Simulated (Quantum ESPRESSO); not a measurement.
**The valence band of CsI as photoemission sees it**

Aim: the valence spectrum of CsI from He I to hard X-rays, and which orbitals make each feature.

Calculated with Quantum ESPRESSO 7.5; DFT, PBE, plane waves, ultrasoft GBRV pseudopotentials, scalar-relativistic, in the first sound run; inputs show where later runs differ.

## 1. Set-up

The structure is cubic, space group Pm-3m (No. 221). Conventional cell: a = 4.567 Å, b = 4.567 Å, c = 4.567 Å, α = 90.00°, β = 90.00°, γ = 90.00°. Cs has 8 I at 3.95 Å nearest. Nearest to I lie 8 Cs at 3.95 Å. Farther neighbours and most contacts between anions are not listed.

## 2. The base run: self-consistent run

First the self-consistent run; potential, DOS and bands follow from it in later steps.

The input, scf.in:

```
&control
  calculation = 'scf'
  prefix = 'pes'
  outdir = './tmp'
  pseudo_dir = './pp'
  tprnfor = .true.
  tstress = .true.
/
&system
  ibrav = 0
  nat = 2
  ntyp = 2
  ecutwfc = 40.0
  ecutrho = 200.0
  occupations = 'smearing'
  nbnd = 16
  smearing = 'fd'
  degauss = 0.00147
/
&electrons
  conv_thr = 1.2e-08
  mixing_beta = 0.5
  electron_maxstep = 120
/
ATOMIC_SPECIES
Cs 132.9055 cs_pbe_v1.uspp.F.UPF
I 126.9045 i_pbe_v1.uspp.F.UPF
CELL_PARAMETERS angstrom
 4.566700000 0.000000000 0.000000000
 0.000000000 4.566700000 0.000000000
 0.000000000 0.000000000 4.566700000
ATOMIC_POSITIONS crystal
Cs 0.000000000 0.000000000 0.000000000
I 0.500000000 0.500000000 0.500000000
K_POINTS automatic
6 6 6 0 0 0
```

Launch:

```bash
OMP_NUM_THREADS=1 mpirun -n 4 pw.x -nk 4 -in scf.in > scf.out
```

Log:

```text
Program PWSCF v.7.5 starts

     This program is part of the open-source Quantum ESPRESSO suite
     for quantum simulation of materials; please cite
         "P. Giannozzi et al., J. Phys.:Condens. Matter 21 395502 (2009);
         "P. Giannozzi et al., J. Phys.:Condens. Matter 29 465901 (2017);
         "P. Giannozzi et al., J. Chem. Phys. 152 154105 (2020);
          URL
     in publications or presentations arising from this work. More details at

     Parallel version (MPI & OpenMP), running on       4 processor cores
     Number of MPI processes:                 4
     Threads/MPI process:                     1

     MPI processes distributed on     1 nodes
     128797 MiB available memory on the printing compute node when the environment starts

     Current dimensions of program PWSCF are:
     Max number of different atomic species (ntypx) = 10
     Max number of k-points (npk) =  40000
     Max angular momentum in pseudopotentials (lmaxx) =  4
     Message from routine setup:
     using ibrav=0 with symmetry is DISCOURAGED, use correct ibrav instead

     K-points division:     npool     =       4
     Subspace diagonalization in iterative solution of the eigenvalue problem:
     a serial algorithm will be used

     G-vector sticks info
     --------------------
     sticks:   dense  smooth     PW     G-vecs:    dense   smooth      PW
     Sum        1201     949    293                30839    21975    3743

     Using Slab Decomposition

     bravais-lattice index     =            0
     lattice parameter (alat)  =       8.6298  a.u.
     unit-cell volume          =     642.6937 (a.u.)^3
     number of atoms/cell      =            2
     number of atomic types    =            2
     number of electrons       =        16.00
     number of Kohn-Sham states=           16
     kinetic-energy cutoff     =      40.0000  Ry
     charge density cutoff     =     200.0000  Ry
     scf convergence threshold =      1.2E-08
     mixing beta               =       0.5000
     number of iterations used =            8  plain     mixing
     Exchange-correlation= SLA  PW   PBE  PBE
                           (   1   4   3   4   0   0   0)

     celldm(1)=   8.629812  celldm(2)=   0.000000  celldm(3)=   0.000000
     celldm(4)=   0.000000  celldm(5)=   0.000000  celldm(6)=   0.000000

     crystal axes: (cart. coord. in units of alat)
               a(1) = (   1.000000   0.000000   0.000000 )
               a(2) = (   0.000000   1.000000   0.000000 )
               a(3) = (   0.000000   0.000000   1.000000 )

     reciprocal axes: (cart. coord. in units 2 pi/alat)
               b(1) = (  1.000000  0.000000  0.000000 )
               b(2) = (  0.000000  1.000000  0.000000 )
               b(3) = (  0.000000  0.000000  1.000000 )

     PseudoPot. # 1 for Cs read from file:
     ./pp/cs_pbe_v1.uspp.F.UPF
     Pseudo is Ultrasoft + core correction, Zval =  9.0
     Generated by new atomic code, or converted to UPF format
     Using radial grid of  905 points,  6 beta functions with:
                l(1) =   0
                l(2) =   0
                l(3) =   1
                l(4) =   1
                l(5) =   2
                l(6) =   2
     Q(r) pseudized with  6 coefficients,  rinner =    1.500   1.500   1.500
                                                       1.500   1.500

     PseudoPot. # 2 for I  read from file:
     ./pp/i_pbe_v1.uspp.F.UPF
     Pseudo is Ultrasoft + core correction, Zval =  7.0
     Generated by new atomic code, or converted to UPF format
     Using radial grid of  893 points,  6 beta functions with:
                l(1) =   0
                l(2) =   0
                l(3) =   1
                l(4) =   1
                l(5) =   2
                l(6) =   2
     Q(r) pseudized with  8 coefficients,  rinner =    1.500   1.500   1.500
                                                       1.500   1.500

     atomic species   valence    mass     pseudopotential
     Cs                9.00   132.90550     Cs( 1.00)
     I                 7.00   126.90450     I ( 1.00)

     48 Sym. Ops., with inversion, found

   Cartesian axes

     site n.     atom                  positions (alat units)
         1        Cs     tau(   1) = (   0.0000000   0.0000000   0.0000000  )
         2        I      tau(   2) = (   0.5000000   0.5000000   0.5000000  )

     number of k points=    20  Fermi-Dirac smearing, width (Ry)=  0.0015
                       cart. coord. in units 2pi/alat
        k(    1) = (   0.0000000   0.0000000   0.0000000), wk =   0.0092593
        k(    2) = (   0.0000000   0.0000000   0.1666667), wk =   0.0555556
        k(    3) = (   0.0000000   0.0000000   0.3333333), wk =   0.0555556
        k(    4) = (   0.0000000   0.0000000  -0.5000000), wk =   0.0277778
        k(    5) = (   0.0000000   0.1666667   0.1666667), wk =   0.1111111
        k(    6) = (   0.0000000   0.1666667   0.3333333), wk =   0.2222222
        k(    7) = (   0.0000000   0.1666667  -0.5000000), wk =   0.1111111
        k(    8) = (   0.0000000   0.3333333   0.3333333), wk =   0.1111111
        k(    9) = (   0.0000000   0.3333333  -0.5000000), wk =   0.1111111
        k(   10) = (   0.0000000  -0.5000000  -0.5000000), wk =   0.0277778
        k(   11) = (   0.1666667   0.1666667   0.1666667), wk =   0.0740741
        k(   12) = (   0.1666667   0.1666667   0.3333333), wk =   0.2222222
        k(   13) = (   0.1666667   0.1666667  -0.5000000), wk =   0.1111111
        k(   14) = (   0.1666667   0.3333333   0.3333333), wk =   0.2222222
        k(   15) = (   0.1666667   0.3333333  -0.5000000), wk =   0.2222222
        k(   16) = (   0.1666667  -0.5000000  -0.5000000), wk =   0.0555556
        k(   17) = (   0.3333333   0.3333333   0.3333333), wk =   0.0740741
        k(   18) = (   0.3333333   0.3333333  -0.5000000), wk =   0.1111111
        k(   19) = (   0.3333333  -0.5000000  -0.5000000), wk =   0.0555556
        k(   20) = (  -0.5000000  -0.5000000  -0.5000000), wk =   0.0092593

     Dense  grid:    30839 G-vectors     FFT dimensions: (  40,  40,  40)

     Smooth grid:    21975 G-vectors     FFT dimensions: (  36,  36,  36)

     Estimated max dynamical RAM per process >      49.71 MB

     Estimated total dynamical RAM >     176.27 MB

     Check: negative core charge=   -0.000002

     Initial potential from superposition of free atoms

     starting charge      15.9605, renormalised to      16.0000
     Starting wfcs are   17 randomized atomic wfcs

     total cpu time spent up to now is        0.5 secs

     per-process dynamical memory:    43.9 Mb

     Self-consistent Calculation

     iteration #  1     ecut=    40.00 Ry     beta= 0.50
     Davidson diagonalization with overlap
     ethr =  1.00E-02,  avg # of iterations =  5.1

     Threshold (ethr) on eigenvalues was too large:
     Diagonalizing with lowered threshold

     Davidson diagonalization with overlap
     ethr =  1.91E-04,  avg # of iterations =  4.0

     total cpu time spent up to now is        1.2 secs

     total energy              =    -128.93572804 Ry
     estimated scf accuracy    <       0.03009587 Ry

     iteration #  2     ecut=    40.00 Ry     beta= 0.50
     Davidson diagonalization with overlap
     ethr =  1.88E-04,  avg # of iterations =  2.0

     total cpu time spent up to now is        1.5 secs

     total energy              =    -128.94185152 Ry
     estimated scf accuracy    <       0.00160011 Ry

     iteration #  3     ecut=    40.00 Ry     beta= 0.50
     Davidson diagonalization with overlap
     ethr =  1.00E-05,  avg # of iterations =  4.7

     total cpu time spent up to now is        1.8 secs

     total energy              =    -128.94209597 Ry
     estimated scf accuracy    <       0.00038492 Ry

     iteration #  4     ecut=    40.00 Ry     beta= 0.50
     Davidson diagonalization with overlap
     ethr =  2.41E-06,  avg # of iterations =  3.2

     total cpu time spent up to now is        2.2 secs

     total energy              =    -128.94213737 Ry
     estimated scf accuracy    <       0.00000360 Ry

     iteration #  5     ecut=    40.00 Ry     beta= 0.50
     Davidson diagonalization with overlap
     ethr =  2.25E-08,  avg # of iterations =  4.2

     total cpu time spent up to now is        2.5 secs

     total energy              =    -128.94214117 Ry
     estimated scf accuracy    <       0.00000038 Ry

     iteration #  6     ecut=    40.00 Ry     beta= 0.50
     Davidson diagonalization with overlap
     ethr =  2.40E-09,  avg # of iterations =  2.5

     total cpu time spent up to now is        2.8 secs

     total energy              =    -128.94214138 Ry
     estimated scf accuracy    <       0.00000007 Ry

     iteration #  7     ecut=    40.00 Ry     beta= 0.50
     Davidson diagonalization with overlap
     ethr =  4.07E-10,  avg # of iterations =  3.0

     total cpu time spent up to now is        3.1 secs

     End of self-consistent calculation

          k = 0.0000 0.0000 0.0000 (  2777 PWs)   bands (ev):

   -17.2483  -7.5239  -3.9487  -3.9487  -3.9487   3.0432   3.0432   3.0432
     7.0163   7.3255   7.3255  10.9135  10.9135  10.9135  13.3740  13.3740

          k = 0.0000 0.0000 0.1667 (  2765 PWs)   bands (ev):

   -17.2421  -7.5262  -3.9885  -3.9330  -3.9330   2.5750   3.0070   3.0070
     7.4901   7.5863   7.9361  10.8225  10.8225  11.0369  12.0703  13.7438

          k = 0.0000 0.0000 0.3333 (  2754 PWs)   bands (ev):

   -17.2298  -7.5332  -4.0560  -3.9012  -3.9012   1.8689   2.9322   2.9322
     7.9456   8.7580   9.2326  10.6094  10.8504  10.8504  11.3478  12.7706

          k = 0.0000 0.0000-0.5000 (  2762 PWs)   bands (ev):

   -17.2235  -7.5379  -4.0838  -3.8850  -3.8850   1.5770   2.8936   2.8936
     8.3456   9.6276   9.8638   9.8715  11.0518  11.0518  11.5618  12.0619

          k = 0.0000 0.1667 0.1667 (  2754 PWs)   bands (ev):

   -17.2361  -7.5174  -4.0431  -3.9366  -3.9188   2.4566   2.7832   2.9941
     7.7983   8.0084   8.2399  10.3194  10.6585  11.4797  12.4424  13.0695

          k = 0.0000 0.1667 0.3333 (  2743 PWs)   bands (ev):

   -17.2241  -7.5016  -4.1161  -3.9708  -3.8899   1.9759   2.7155   2.9648
     8.1816   8.6088   9.3578  10.1082  10.6363  11.1280  11.5318  12.2828

          k = 0.0000 0.1667-0.5000 (  2748 PWs)   bands (ev):

   -17.2180  -7.4948  -4.1369  -3.9996  -3.8753   1.7480   2.7087   2.9485
     8.3556   9.0638   9.7012  10.4102  10.4266  10.5161  11.6769  12.2090

          k = 0.0000 0.3333 0.3333 (  2736 PWs)   bands (ev):

   -17.2126  -7.4367  -4.2247  -4.1150  -3.8671   2.1290   2.4158   3.0315
     7.9323   8.4716   9.5405  10.1709  10.3550  10.9362  12.1664  13.4900

          k = 0.0000 0.3333-0.5000 (  2746 PWs)   bands (ev):

[...]
k = 0.0000-0.5000-0.5000 (  2704 PWs)   bands (ev):

[...]
k = 0.1667 0.1667 0.1667 (  2755 PWs)   bands (ev):

[...]
k = 0.1667 0.1667 0.3333 (  2745 PWs)   bands (ev):

[...]
k = 0.1667 0.1667-0.5000 (  2744 PWs)   bands (ev):

[...]
k = 0.1667 0.3333 0.3333 (  2735 PWs)   bands (ev):

[...]
k = 0.1667 0.3333-0.5000 (  2754 PWs)   bands (ev):

[...]
k = 0.1667-0.5000-0.5000 (  2736 PWs)   bands (ev):

[...]
k = 0.3333 0.3333 0.3333 (  2749 PWs)   bands (ev):

   -17.1964  -7.3426  -4.1500  -4.1500  -4.1406   2.1431   2.1431   2.3202
     8.8335   9.5190   9.5190  10.2632  10.7106  10.7106  13.5569  13.5569

          k = 0.3333 0.3333-0.5000 (  2738 PWs)   bands (ev):

   -17.1910  -7.3097  -4.2330  -4.1561  -4.1242   1.9856   2.0533   2.2923
     8.9259   9.3351   9.6042  10.7424  11.1911  11.1977  12.9728  13.2661

          k = 0.3333-0.5000-0.5000 (  2744 PWs)   bands (ev):

   -17.1857  -7.2771  -4.2287  -4.2287  -4.1153   1.9387   1.9387   2.0938
     9.2278   9.8239   9.8239  10.2417  11.6845  11.6845  12.9168  13.0172

          k =-0.5000-0.5000-0.5000 (  2800 PWs)   bands (ev):

   -17.1804  -7.2503  -4.1997  -4.1997  -4.1997   1.8306   1.8306   1.8306
    10.3126  10.3126  10.3126  11.0047  11.0047  11.0047  12.9625  12.9625

     the Fermi energy is     6.0958 ev

!    total energy              =    -128.94214141 Ry
     estimated scf accuracy    <          1.8E-10 Ry
     smearing contrib. (-TS)   =       0.00000000 Ry
     internal energy E=F+TS    =    -128.94214141 Ry

     The total energy is F=E-TS. E is the sum of the following terms:
     one-electron contribution =      -3.90444281 Ry
     hartree contribution      =       8.14444252 Ry
     xc contribution           =     -78.73221929 Ry
     ewald contribution        =     -54.44992183 Ry

     convergence has been achieved in   7 iterations

     Forces acting on atoms (cartesian axes, Ry/au):

     atom    1 type  1   force =     0.00000000    0.00000000    0.00000000
     atom    2 type  2   force =     0.00000000    0.00000000    0.00000000

     Total force =     0.000000     Total SCF correction =     0.000000

     Computing stress (Cartesian axis) and pressure

          total   stress  (Ry/bohr**3)                   (kbar)     P=        7.34
   0.00004991   0.00000000   0.00000000            7.34        0.00        0.00
   0.00000000   0.00004991   0.00000000            0.00        7.34        0.00
   0.00000000   0.00000000   0.00004991            0.00        0.00        7.34

     XML data file, charge density, pseudopotentials, collected wavefunctions

     Called by init_run:

     Called by electrons:

     Called by c_bands:

     Called by *egterg:

     Called by h_psi:
                                        0.00s GPU  (     198 calls)

     General routines

     Parallel routines

=------------------------------------------------------------------------------=
   JOB DONE.
=------------------------------------------------------------------------------=
```

Elapsed: 4.1 s, on 4 MPI ranks of Arm Neoverse V2, shared host; 16 s of CPU time.

Numbers from this step:

```yaml
free_energy: -1754.3472 eV
fermi_energy: 6.096 eV
pressure: 0.734 GPa
gap_on_the_k_mesh: 3.888 eV
```

At this level the gap is 3.89 eV on the k-mesh of the self-consistent run, which can miss the band edges.

(Continued in part 2 of 17.)

[Logs are printed without paths, hosts, clocks, repeated set-up lines and the standing remarks that a program may print on its own settings, such as how far it seeks lower states.]

[Hosts, paths, dates, database ids (printed as entryN), source tags and the programs' standing remarks are cut or masked in the printed files.]

[Maps of the electrostatic potential energy from the unnamed code leave out the sawtooth potential of an applied field or a dipole correction, so their vacuum need not be flat; work functions include it.]

[Peak lists hold at most the 14 tallest peaks of each spectrum; further lines can be left out.]
